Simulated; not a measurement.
## The 2H-WSSe bilayer (2H stacking) between two gates

Wanted: Fermi level and gate voltage of the 2H-WSSe bilayer (2H stacking) as it is charged.

Program: an electronic-structure code. Level of theory: plane-wave DFT, PBE-D3(BJ), built-in PAW. Results are calculated unless marked as measured.

## 1. The structure

The cell holds 6 atoms: 2 Se, 2 W and 2 S. Cell: a = 3.250 Å, b = 3.250 Å, c = 51.560 Å, α = 90.0°, β = 90.0°, γ = 120.0°. Regions: layer 1: 2H-WSSe, 3 atoms (1 Se, 1 W and 1 S); layer 2: 2H-WSSe, 3 atoms (1 Se, 1 W and 1 S). Vacuum lies along c.

Structure file:

```cif
data_structure
_symmetry_space_group_name_H-M 'P 1'
_symmetry_Int_Tables_number 1
_cell_length_a 3.2500
_cell_length_b 3.2500
_cell_length_c 51.5596
_cell_angle_alpha 90.000
_cell_angle_beta 90.000
_cell_angle_gamma 120.000
_cell_volume 471.64
loop_
_atom_site_label
_atom_site_type_symbol
_atom_site_fract_x
_atom_site_fract_y
_atom_site_fract_z
_atom_site_occupancy
Se1 Se 0.33333 0.66667 0.40051 1
W2 W 0.00000 0.00000 0.43757 1
S3 S 0.33333 0.66667 0.47042 1
Se4 Se 0.00000 0.00000 0.52958 1
W5 W 0.33333 0.66667 0.56664 1
S6 S 0.00000 0.00000 0.59949 1
```

## 2. Relaxing the slab

The starting cell is a guess, so the in-plane lattice and the atoms are relaxed first, with the slab cut off from its images along the normal.

Input file input.yaml:

```yaml
crystal:
  lattice:
    - [3.25, 0.0, 0.0]
    - [-1.625, 2.8145825623, 0.0]
    - [0.0, 0.0, 51.5596256159]
  atoms:
    - { symbol: Se, position: [0.3333333333, 0.6666666667, 0.400507175] }
    - { symbol: W, position: [0.0, 0.0, 0.4375656275] }
    - { symbol: S, position: [0.3333333333, 0.6666666667, 0.4704225936] }
    - { symbol: Se, position: [0.0, 0.0, 0.5295774064] }
    - { symbol: W, position: [0.3333333333, 0.6666666667, 0.5666358588] }
    - { symbol: S, position: [0.0, 0.0, 0.599492825] }
  periodic: [true, true, false]
kpoints:
  mp_grid: { grid: [12, 12, 1] }
hamiltonian:
  xc: pbe
  dispersion: d3bj
scf:
  occupations: { method: fermi_dirac, width: 0.05 }
  convergence: { dr2_threshold: 1.0e-09 }
relax:
  f_tol: 0.004
  max_steps: 90
  cell: {}
output:
  write_potential: true
  write_density: true
  volumetric_format: npy
```

On the command line:

```console
> dft run input.yaml --threads 4 --pin off --max-ram 12288MiB --backend cpu --events-out ev --progress --plain --runs-dir out
```

Numbers of over 12 decimals in the logs are rounded to 6 here.

The log of the run:

```text
Warning: relax.cell: scf.convergence.dr2_threshold = 1e-9 eV is looser than the 1.46180155347e-10 eV advised for a relaxation that steers and ends on the stress (1e-10 eV for each atom of the cell: 6, times the square of relax.cell.stress_2d_tol = 0.05 N/m over 20.3 Å (the atoms' height at the walk's start and 5 Å past either face), 2.468e-2 GPa, over a crystal's default 0.05). What an SCF threshold leaves in a stress goes as its square root, and in the free energy as the threshold itself, and one threshold admits the most on a small cell: [figures from the program's tests cut] Set scf.convergence.dr2_threshold to 1.46180155347e-10 eV or tighter. [rest of the remark cut]
Engine: dft, aarch64-unknown-linux-gnu
Pseudopotentials: kind: paw
Pseudopotential: Se, paw, valence charge 16, recommended cutoff 420 eV (normal), Se.paw
Pseudopotential: W, paw, valence charge 14, recommended cutoff 420 eV (normal), W.paw
Pseudopotential: S, paw, valence charge 6, recommended cutoff 420 eV (normal), S.paw
Functional definition: PBE
  parameter kappa = 0.804
  parameter beta = 0.066725
  exchange = pbe_x(kappa = kappa, mu = beta*pi^2/3)
  correlation = pbe_c(beta = beta)
Crystal: 6 atoms, lattice volume = 471.636 Å³
Basis set: ecut = 420 eV, 9425 PW (Γ), exchange–correlation on 48×48×720 points (8 copies of the dense FFT grid, shifted against one another)
Bands: 44, of which v1, the nominal top of the filled ones, is band 36 counted from 1 (35 counted from 0)
Symmetry: 6 space group operations
Space group: P3m1 (ITA 156), of the structure as read, at distance tolerance 7.8e-5 Å
k-points: 19 of 144 (time reversal used)
Non-local potential: Se, projectors of the file, l = 0: 2, l = 1: 2, l = 2: 3, l = 3: 1
Non-local potential: W, projectors of the file, l = 0: 3, l = 1: 2, l = 2: 2, l = 3: 1
Non-local potential: S, projectors of the file, l = 0: 2, l = 1: 2, l = 2: 2
PAW form: soft (Blöchl's): semilocal exchange-correlation on the pseudo side does not see the compensation charge
PAW one-centre angular grid: Se, 590 points (default); XC on 64 Gauss nodes
PAW one-centre angular grid: W, 590 points (default); XC on 64 Gauss nodes
PAW one-centre angular grid: S, 110 points (default); XC on 64 Gauss nodes
Initial density: superposition of atomic densities (neutral atoms: chi_scale 0, normalization atom), corrected by the library's trained network
Initial wavefunctions: pseudopotential atomic-orbital guess
Functional: x = pbe(κ = 0.804, μ = 0.219515), c = pbe(β = 0.066725)
SCF iter   1: F=—  HF=-33517.205468 eV  |F-HF|=—  |Δ(HF+E_count)|=         —  Δρ=3.16e-3  dr2=2.25e-1  ethr=1.77e-3  ⟨swp⟩=14.3  Hψ=4898  notcnv=0
preconditioner: auto → Resta (q_TF=auto, 1.995 Å⁻¹)  ε∞=2.7  [insulator: Δε(μ)=0.790 eV  Ē_g=7.770 eV  σ=0.050 eV  W_gap=1.00  n_scr=32 (ndim 8)  ℏωp=10.3 eV  f_vac=0.729  D(μ)=0.00/eV (n_scr^D=0)  ε∞_Penn≈2.7  vacuum switching on, ρ_ref=4.4e-3 e/Å³]
SCF iter   2: F=—  HF=-33517.243098 eV  |F-HF|=—  |Δ(HF+E_count)|=   3.76e-2  Δρ=3.65e-3  dr2=6.99e-1  ethr=3.12e-4  ⟨swp⟩=4.1  Hψ=1658  notcnv=0  defer=44  recentre
SCF iter   3: F=—  HF=-33517.195399 eV  |F-HF|=—  |Δ(HF+E_count)|=   4.77e-2  Δρ=1.82e-3  dr2=2.94e-2  ethr=3.12e-4  ⟨swp⟩=3.5  Hψ=1492  notcnv=0  defer=38
SCF iter   4: F=—  HF=-33517.199377 eV  |F-HF|=—  |Δ(HF+E_count)|=   3.98e-3  Δρ=6.90e-4  dr2=9.62e-3  ethr=4.08e-5  ⟨swp⟩=3.1  Hψ=1525  notcnv=0  defer=29
SCF iter   5: F=—  HF=-33517.198883 eV  |F-HF|=—  |Δ(HF+E_count)|=   4.94e-4  Δρ=2.48e-4  dr2=1.38e-3  ethr=1.34e-5  ⟨swp⟩=2.7  Hψ=1140  notcnv=0  defer=29
SCF iter   6: F=—  HF=-33517.198866 eV  |F-HF|=—  |Δ(HF+E_count)|=   1.71e-5  Δρ=1.59e-4  dr2=1.82e-4  ethr=1.92e-6  ⟨swp⟩=2.9  Hψ=1234  notcnv=0  defer=29
SCF iter   7: F=—  HF=-33517.198883 eV  |F-HF|=—  |Δ(HF+E_count)|=   1.75e-5  Δρ=8.49e-5  dr2=1.01e-4  ethr=2.52e-7  ⟨swp⟩=2.9  Hψ=1648  notcnv=0  defer=29
SCF iter   8: F=—  HF=-33517.198886 eV  |F-HF|=—  |Δ(HF+E_count)|=   2.48e-6  Δρ=3.31e-5  dr2=9.73e-6  ethr=1.40e-7  ⟨swp⟩=2.5  Hψ=1122  notcnv=0  defer=29
SCF iter   9: F=—  HF=-33517.198863 eV  |F-HF|=—  |Δ(HF+E_count)|=   2.27e-5  Δρ=1.96e-5  dr2=6.45e-6  ethr=1.35e-8  ⟨swp⟩=3.5  Hψ=1620  notcnv=0  defer=29
SCF iter  10: F=—  HF=-33517.198730 eV  |F-HF|=—  |Δ(HF+E_count)|=   1.33e-4  Δρ=6.27e-6  dr2=8.71e-7  ethr=8.96e-9  ⟨swp⟩=2.6  Hψ=1224  notcnv=0  defer=29
SCF iter  11: F=—  HF=-33517.198730 eV  |F-HF|=—  |Δ(HF+E_count)|=   2.24e-8  Δρ=2.66e-6  dr2=4.05e-8  ethr=1.21e-9  ⟨swp⟩=3.0  Hψ=1278  notcnv=0  defer=29
SCF iter  12: F=—  HF=-33517.198730 eV  |F-HF|=—  |Δ(HF+E_count)|=   5.47e-8  Δρ=8.12e-7  dr2=5.94e-9  ethr=5.62e-11  ⟨swp⟩=3.4  Hψ=1848  notcnv=0  defer=29
SCF iter  13: F=—  HF=-33517.198730 eV  |F-HF|=—  |Δ(HF+E_count)|=   8.04e-9  Δρ=3.60e-7  dr2=3.87e-9  ethr=8.26e-12  ⟨swp⟩=3.2  Hψ=1808  notcnv=0  defer=29
SCF iter  14: F=-33517.198730 eV  HF=-33517.198730 eV  |F-HF|=3.49e-10  |Δ(HF+E_count)|=   2.10e-9  Δρ=1.14e-7  dr2=2.24e-10  ethr=1.39e-12  ⟨swp⟩=11.5  Hψ=6930  notcnv=0
SCF 1 converged in 14 iterations: F = -33517.198730 eV  dr2 = 2.24e-10
  greatest PAW one-centre occupation: 1.000 electrons in one spin orbital (limit 2), on the Se atom at site 3 (counted from 0), in its partial waves of l = 2
relax step   1: F+E_penalty+E_count = -33517.19872989 eV  Δ(F+E_penalty+E_count) = +0.000e0 eV  max|allowed force component| = 2.706e0 eV/Å  Δτ_max = 0.0000 Å  P = -13.350 N/m  Ω = 471.636 Å³  fix = [c, alpha, beta]  reactions: c +0.000 N/m  (14 SCF iters, accepted)
Crystal: 6 atoms, lattice volume = 464.995 Å³
Basis set: ecut = 420 eV, 9233 PW (Γ), exchange–correlation on 48×48×720 points (8 copies of the dense FFT grid, shifted against one another)
Initial density: handed on by an earlier stage of this run
Initial wavefunctions: those handed on with the density
iter 1 solved again at ethr=6.86e-4 eV; its pass at ethr=3.10e-3 eV (dr2=4.94e-1 eV) is discarded
SCF iter   1: F=—  HF=-33518.298366 eV  |F-HF|=—  |Δ(HF+E_count)|=         —  Δρ=7.49e-3  dr2=5.03e-1  ethr=6.86e-4  ⟨swp⟩=2.1  Hψ=5644  notcnv=0
preconditioner: auto → Resta (q_TF=auto, 1.999 Å⁻¹)  ε∞=2.5  [insulator: Δε(μ)=1.043 eV  Ē_g=8.451 eV  σ=0.050 eV  W_gap=1.00  n_scr=32 (ndim 8)  ℏωp=10.3 eV  f_vac=0.738  D(μ)=0.00/eV (n_scr^D=0)  ε∞_Penn≈2.5  vacuum switching on, ρ_ref=5.2e-3 e/Å³]
SCF iter   2: F=—  HF=-33518.254701 eV  |F-HF|=—  |Δ(HF+E_count)|=   4.37e-2  Δρ=4.65e-3  dr2=2.72e-1  ethr=6.86e-4  ⟨swp⟩=3.8  Hψ=1666  notcnv=0
SCF iter   3: F=—  HF=-33518.214760 eV  |F-HF|=—  |Δ(HF+E_count)|=   3.99e-2  Δρ=2.22e-3  dr2=2.17e-2  ethr=3.78e-4  ⟨swp⟩=3.3  Hψ=1428  notcnv=0  defer=30
[...]
SCF iter   6: F=—  HF=-33518.271367 eV  |F-HF|=—  |Δ(HF+E_count)|=   2.12e-4  Δρ=2.78e-4  dr2=7.40e-4  ethr=1.67e-6  ⟨swp⟩=3.1  Hψ=1738  notcnv=0  defer=21
SCF iter   7: F=—  HF=-33518.271216 eV  |F-HF|=—  |Δ(HF+E_count)|=   1.51e-4  Δρ=1.22e-4  dr2=2.47e-4  ethr=1.03e-6  ⟨swp⟩=4.0  Hψ=1766  notcnv=0  defer=21
SCF iter   8: F=—  HF=-33518.271178 eV  |F-HF|=—  |Δ(HF+E_count)|=   3.82e-5  Δρ=3.92e-5  dr2=7.10e-6  ethr=3.44e-7  ⟨swp⟩=2.7  Hψ=1136  notcnv=0  defer=21
SCF iter   9: F=—  HF=-33518.271099 eV  |F-HF|=—  |Δ(HF+E_count)|=   7.88e-5  Δρ=2.37e-5  dr2=3.25e-6  ethr=9.85e-9  ⟨swp⟩=3.9  Hψ=2018  notcnv=0  defer=21
SCF iter  10: F=—  HF=-33518.270970 eV  |F-HF|=—  |Δ(HF+E_count)|=   1.29e-4  Δρ=9.13e-6  dr2=8.10e-7  ethr=4.51e-9  ⟨swp⟩=3.3  Hψ=1544  notcnv=0  defer=27
SCF iter  11: F=—  HF=-33518.270970 eV  |F-HF|=—  |Δ(HF+E_count)|=   1.27e-8  Δρ=3.03e-6  dr2=6.20e-8  ethr=1.13e-9  ⟨swp⟩=3.2  Hψ=1477  notcnv=0  defer=28
SCF iter  12: F=—  HF=-33518.270971 eV  |F-HF|=—  |Δ(HF+E_count)|=   6.26e-8  Δρ=9.70e-7  dr2=6.82e-9  ethr=8.61e-11  ⟨swp⟩=3.4  Hψ=1627  notcnv=0  defer=30
SCF iter  13: F=—  HF=-33518.270971 eV  |F-HF|=—  |Δ(HF+E_count)|=   1.02e-8  Δρ=5.13e-7  dr2=6.80e-9  ethr=9.48e-12  ⟨swp⟩=3.5  Hψ=1767  notcnv=0  defer=30
SCF iter  14: F=-33518.270971 eV  HF=-33518.270971 eV  |F-HF|=5.38e-10  |Δ(HF+E_count)|=   1.42e-9  Δρ=1.36e-7  dr2=1.77e-10  ethr=1.39e-12  ⟨swp⟩=11.8  Hψ=6662  notcnv=0
SCF 3 converged in 14 iterations: F = -33518.270971 eV  dr2 = 1.77e-10
relax step   3: F+E_penalty+E_count = -33518.27097055 eV  Δ(F+E_penalty+E_count) = -5.832e-2 eV  max|allowed force component| = 7.104e-2 eV/Å  Δτ_max = 0.1942 Å  P = +0.040 N/m  Ω = 461.478 Å³  energy of the carried Pulay correction = +3.732e-4 eV  fix = [c, alpha, beta]  reactions: c +0.000 N/m  (14 SCF iters, accepted)
[...]
relax step   4: F+E_penalty+E_count = -33518.27053328 eV  Δ(F+E_penalty+E_count) = +4.373e-4 eV  max|allowed force component| = 4.020e-2 eV/Å  Δτ_max = 0.0758 Å  P = +0.024 N/m  Ω = 462.750 Å³  energy of the carried Pulay correction = +3.260e-4 eV  fix = [c, alpha, beta]  (14 SCF iters, rejected (line search))
[...]
relax step   5: F+E_penalty+E_count = -33518.27240513 eV  Δ(F+E_penalty+E_count) = -1.435e-3 eV  max|allowed force component| = 4.857e-3 eV/Å  Δτ_max = 0.0271 Å  P = +0.044 N/m  Ω = 462.293 Å³  energy of the carried Pulay correction = +3.429e-4 eV  fix = [c, alpha, beta]  reactions: c +0.000 N/m  (12 SCF iters, accepted)
[...]
relax step   6: F+E_penalty+E_count = -33518.27246291 eV  Δ(F+E_penalty+E_count) = -5.777e-5 eV  max|allowed force component| = 2.982e-3 eV/Å  Δτ_max = 0.0090 Å  P = -0.011 N/m  Ω = 462.469 Å³  energy of the carried Pulay correction = +3.364e-4 eV  fix = [c, alpha, beta]  reactions: c -0.000 N/m  (10 SCF iters, accepted)
Initial wavefunctions: pseudopotential atomic-orbital guess (no wavefunctions were taken with the density)
iter 1 solved again at ethr=1.73e-7 eV; its pass at ethr=3.10e-3 eV (dr2=1.25e-4 eV) is discarded
SCF iter   1: F=—  HF=-33518.272228 eV  |F-HF|=—  |Δ(HF+E_count)|=         —  Δρ=1.57e-5  dr2=1.64e-7  ethr=1.73e-7  ⟨swp⟩=7.1  Hψ=9661  notcnv=0
preconditioner: auto → Resta (q_TF=auto, 2.001 Å⁻¹)  ε∞=2.5  [insulator: Δε(μ)=1.009 eV  Ē_g=8.571 eV  σ=0.050 eV  W_gap=1.00  n_scr=32 (ndim 8)  ℏωp=10.4 eV  f_vac=0.744  D(μ)=0.00/eV (n_scr^D=0)  ε∞_Penn≈2.5  vacuum switching on, ρ_ref=5.3e-3 e/Å³]
SCF iter   2: F=—  HF=-33518.272076 eV  |F-HF|=—  |Δ(HF+E_count)|=   1.52e-4  Δρ=8.05e-6  dr2=4.75e-8  ethr=2.28e-10  ⟨swp⟩=4.6  Hψ=2386  notcnv=0
SCF iter   3: F=—  HF=-33518.272076 eV  |F-HF|=—  |Δ(HF+E_count)|=   3.42e-8  Δρ=2.12e-6  dr2=8.56e-8  ethr=6.60e-11  ⟨swp⟩=3.1  Hψ=1762  notcnv=0
SCF iter   4: F=—  HF=-33518.272076 eV  |F-HF|=—  |Δ(HF+E_count)|=   7.41e-9  Δρ=8.98e-7  dr2=7.75e-9  ethr=6.60e-11  ⟨swp⟩=3.1  Hψ=1321  notcnv=0
SCF iter   5: F=-33518.272076 eV  HF=-33518.272076 eV  |F-HF|=8.95e-10  |Δ(HF+E_count)|=  1.31e-10  Δρ=3.84e-7  dr2=7.35e-10  ethr=1.39e-12  ⟨swp⟩=15.5  Hψ=7924  notcnv=0
SCF 7 converged in 5 iterations: F = -33518.272076 eV  dr2 = 7.35e-10
relax step   7: F+E_penalty+E_count = -33518.27207598 eV  Δ(F+E_penalty+E_count) = +3.869e-4 eV  max|allowed force component| = 2.929e-3 eV/Å  Δτ_max = 0.0000 Å  P = -0.006 N/m  Ω = 462.469 Å³  fix = [c, alpha, beta]  reactions: c -0.000 N/m  stress off target by 6.11e-3 N/m on what of the cell is left free  SCF on the basis re-selected at this cell (its energy is not comparable with the rows above)  (5 SCF iters)
basis re-selected at this cell: Δ(F+E_penalty+E_count) = +3.869e-4 eV, ΔP = +0.005 N/m vs the last step (what re-selecting the basis moved, of the pressure what is left beyond the Pulay correction that the steps carried, after the strain that the cell walked since its last selection, with what the two solves' SCF thresholds leave and, on support functions, any second-order correction that the steps lacked; it is no m [...]
SCF converged after 5 iterations
Free energy (F): -33518.272076 eV
Harris-Foulkes:  -33518.272076 eV  (|F-HF|=8.95e-10)
Internal energy: -33518.272074 eV  (E = F + TS)
E sigma→0 (E₀):  -33518.272075 eV
Entropy (-TS):   -0.000002 eV (-0.000 meV/atom)
Fermi energy:    -4.513477 eV
--- Per-component energies (eV) ---
  E_band       = -2284.516032
  E_kinetic    = 1356.262394
  E_local      = -478204.529391  (includes V_loc(G=0)·N_el)
  E_nonlocal   = -1132.740685
  E_hartree    = 238185.673901
  E_xc         = -938.876842
  E_vxc        = -852.059163  (∫ρ·V_xc dr)
  E_paw        = -22148.535252  (= ΣΔE_a)
  E_vpaw       = 177.207272  (= ΣTr[D̂ρ^β])
  E_aug_tail   = -0.001324  (compensation charges beyond the density's cutoff)
  E_ewald      = 229366.797653
  E_disp       = -2.322527  (pairwise vdW)
  E_smearing   = -0.000002  (= −TS)
  E_closure    = 0.000000  (closes the sum)
  Σ components = -33518.272076   (vs F -33518.272076, Δ=0.00e0)
--- Forces (eV/Å), atoms counted from 1 ---
  atom   1  Se    -0.00000000    -0.00000000     0.00256532
  atom   2  W      0.00000000     0.00000000    -0.00156645
  atom   3  S      0.00000000     0.00000000    -0.00259940
  atom   4  Se     0.00000000     0.00000000     0.00292846
  atom   5  W     -0.00000000    -0.00000000     0.00120304
  atom   6  S     -0.00000000     0.00000000    -0.00253617
  max |Σ_I F_I| component: 5.19e-6 eV/Å
--- 2D stress c σ (N/m, compression-positive) ---
       -0.006111       0.000000      -0.000000
        0.000000      -0.006111      -0.000000
       -0.000000      -0.000000      -0.000000
  P = ½ c Tr σ = -0.0061 N/m
--- Band table (eV; the first three rows and the last of 19) ---
  k-point 0: bands = [... 32 lower, -6.2861, -6.2861, -5.6723, -4.9819, -2.7659, -2.7659, -2.5018, -2.5018, ... 4 higher]
  k-point 1: bands = [... 32 lower, -6.4417, -6.3671, -5.6727, -5.1110, -2.9278, -2.8202, -2.7260, -2.4740, ... 4 higher]
  k-point 2: bands = [... 32 lower, -6.7112, -6.5329, -5.9617, -5.4592, -3.4941, -2.9657, -2.9566, -2.5573, ... 4 higher]
  k-point 18: bands = [... 32 lower, -7.9715, -7.4424, -5.7348, -5.0858, -3.8981, -3.2473, -2.8236, -1.9404, ... 4 higher]
  the weakly bound empty levels are not read free of the cell's end (no_gap_told)
--- Relaxed structure (6 steps of the walk, 5 accepted, 1 SCFs on fresh bases) ---
  F+E_penalty+E_count = -33518.27207598 eV   max|allowed force component| = 2.929e-3 eV/Å   (the final SCF, on the basis selected at the relaxed cell)
  cell:  # Å, volume = 462.4692 Å³
    - [3.218261, 0, 0]
    - [-1.609130, 2.787095, 0]
    - [0, 0, 51.5596256159]
  atoms:
    - { symbol: Se, position: [0.333333, 0.666667, 0.407999] }
    - { symbol: W, position: [0, -2.775557561562892e-17, 0.441334] }
    - { symbol: S, position: [0.333333, 0.666667, 0.471235] }
    - { symbol: Se, position: [0, -2.775557561562892e-17, 0.529020] }
    - { symbol: W, position: [0.333333, 0.666667, 0.562340] }
    - { symbol: S, position: [0, -2.775557561562892e-17, 0.592274] }
```

It took 82 s on 4 threads of Arm Neoverse V2, shared host; peak memory 1 GiB.

The steps of the relaxation:

```tsv
step	energy less that of the first step (eV)	largest force component (eV/Å)	volume (Å³)
1	0.0000	2.7061	471.64
2	-1.0139	0.9361	464.99
3	-1.0722	0.0710	461.48
4	-1.0718	0.0402	462.75
5	-1.0737	0.0049	462.29
6	-1.0737	0.0030	462.47
7*	-1.0733	0.0029	462.47
```

Relaxation steps marked * repeat the geometry before them on a plane-wave basis chosen anew for their cell, so energy and pressure can jump there. Relaxation step 4 was tried and not accepted.

The run keeps the 6 symmetry operations that it works with, so distortions that break them were not tested.

```tsv
cell as run	before	after	change
a (Å)	3.250	3.218	-1.0 %
b (Å)	3.250	3.218	-1.0 %
```

The atoms that moved most (Å, along periodic axes as changes of fractional coordinates times the final cell, across vacuum about the mean position):

```tsv
atom	dx	dy	dz	length
Se1	0.000	0.000	0.386	0.386
S6	0.000	0.000	-0.372	0.372
W5	0.000	0.000	-0.222	0.222
W2	0.000	0.000	0.194	0.194
S3	0.000	0.000	0.042	0.042
Se4	0.000	0.000	-0.029	0.029
```

The relaxed structure:

```xyz
6
Lattice="3.2183 0.0000 0.0000 -1.6091 2.7871 0.0000 0.0000 0.0000 51.5596" Properties=species:S:1:pos:R:3
Se    0.0000    1.8581   21.0363
W     0.0000    0.0000   22.7550
S     0.0000    1.8581   24.2967
Se    0.0000    0.0000   27.2761
W     0.0000    1.8581   28.9940
S     0.0000    0.0000   30.5374
```

The lattice constant a goes from 3.250 to 3.218 Å.

[end of part 1 of 4]

[Logs are printed without paths, hosts, clocks, repeated set-up lines and the standing remarks that a program may print on its own settings, such as how far it seeks lower states.]

[Hosts, paths, dates, database ids (printed as entryN), source tags and the programs' standing remarks are cut or masked in the printed files.]

[Maps of the electrostatic potential energy from the program leave out the sawtooth potential of an applied field or a dipole correction, so their vacuum need not be flat; planar profiles and work functions include it.]
